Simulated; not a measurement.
# Tl2S (model cell, started as antifluorite), mode at q = (0, -0.5, -0.5) of 63.8i cm⁻¹, pattern of space group no. 63: energy from the parent against largest atomic shift, fitted and tested on a withheld row

System: Tl2S (model cell, started as antifluorite), mode at q = (0, -0.5, -0.5) of 63.8i cm⁻¹, pattern of space group no. 63, 2 S and 4 Tl in the cell. Cell as run: a = 4.970, b = 4.970, c = 7.029 Å, angles 90.0, 90.0, 90.0°, 6 atoms. From the study “Tl2S (model cell, started as antifluorite): following an unstable mode”.

Method: DFT LDA, scalar-relativistic, plane waves, PAW. Settings shared by all rows: cutoff 420 eV, Gaussian occupations, smearing width 0.01 eV. Each path keeps the symmetry of its pattern, so a lower phase may lie along a pattern not tried. Spin-orbit coupling is left out, which can matter for the heavy elements here. The starting cell was built on a prototype and not taken from a measurement, so the phase need not exist.

Computed values, one withheld:

```csv
largest atomic shift (Å),energy from the parent (meV/atom)
0,0.000
0.04,-0.180
0.08,-0.683
0.14,-1.861
0.22,-3.748
0.32,-6.673
0.45,?
0.6,-6.143
```

Choose a law, fit it, and give the withheld energy from the parent (largest atomic shift = 0.45 Å).

**Law.** Measured from the parent, where it is zero, the energy is expanded in even powers of the amplitude, as for a mode whose two signs are alike. In symbols, E = c2 u² + c4 u⁴ + c6 u⁶, with energy from the parent in meV/atom.

**Fit.** Least squares on 6 rows gives c2 = -94.5173, c4 = 318.246 and c6 = -286.389.

```csv
largest atomic shift (Å),computed,fit,computed − fit
0.04,-0.180,-0.1504,-0.0296
0.08,-0.683,-0.5920,-0.0910
0.14,-1.861,-1.7324,-0.1286
0.22,-3.748,-3.8616,0.1136
0.32,-6.673,-6.6490,-0.0240
0.6,-6.143,-6.1433,0.0003
```

The quadratic term is negative, so the parent is unstable along this mode; the fit's minimum lies at u = 0.453 Å, 8.47 meV/atom down.

**Prediction.** At largest atomic shift = 0.45 Å the law predicts -8.4678 meV/atom. The computed value is -8.999 meV/atom, 0.5312 below the prediction (6.3 % of it). The row lies between fitted rows, so this is an interpolation. The miss is 6.6 times the rms residual of the fit, 0.0808.

So the prediction fails: the law follows the fitted rows but not this one.

Measured cost of this study's runs, whether or not they are used above (LDA, Tl2S, cutoff 420 eV), all on 4 threads of AMD EPYC 7R43 (Zen 3), shared host:

| run | atoms | k-mesh | q-mesh | runs | wall time |
| --- | --- | --- | --- | --- | --- |
| SCF | 3 | 4×4×4 | – | 1 | 0.98 s |
| cell relaxation | 3 | 8×8×8 | – | 3 | 4.1 to 9.7 s each |
| DFPT phonons | 3 | 8×8×8 | 2×2×2 | 1 | 4.7 min |
| SCF | 6 | 6×6×6 | – | 17 | 5.6 to 34 s each |
| cell relaxation | 6 | 6×6×6 | – | 1 | 3.9 min |
| DFPT phonons | 6 | 6×6×6 | – | 1 | 2.6 min |

[Logs are printed without paths, hosts, clocks, repeated set-up lines and the standing remarks that a program may print on its own settings, such as how far it seeks lower states.]

[Hosts, paths, dates, database ids (printed as entryN), source tags and the programs' standing remarks are cut or masked in the printed files.]
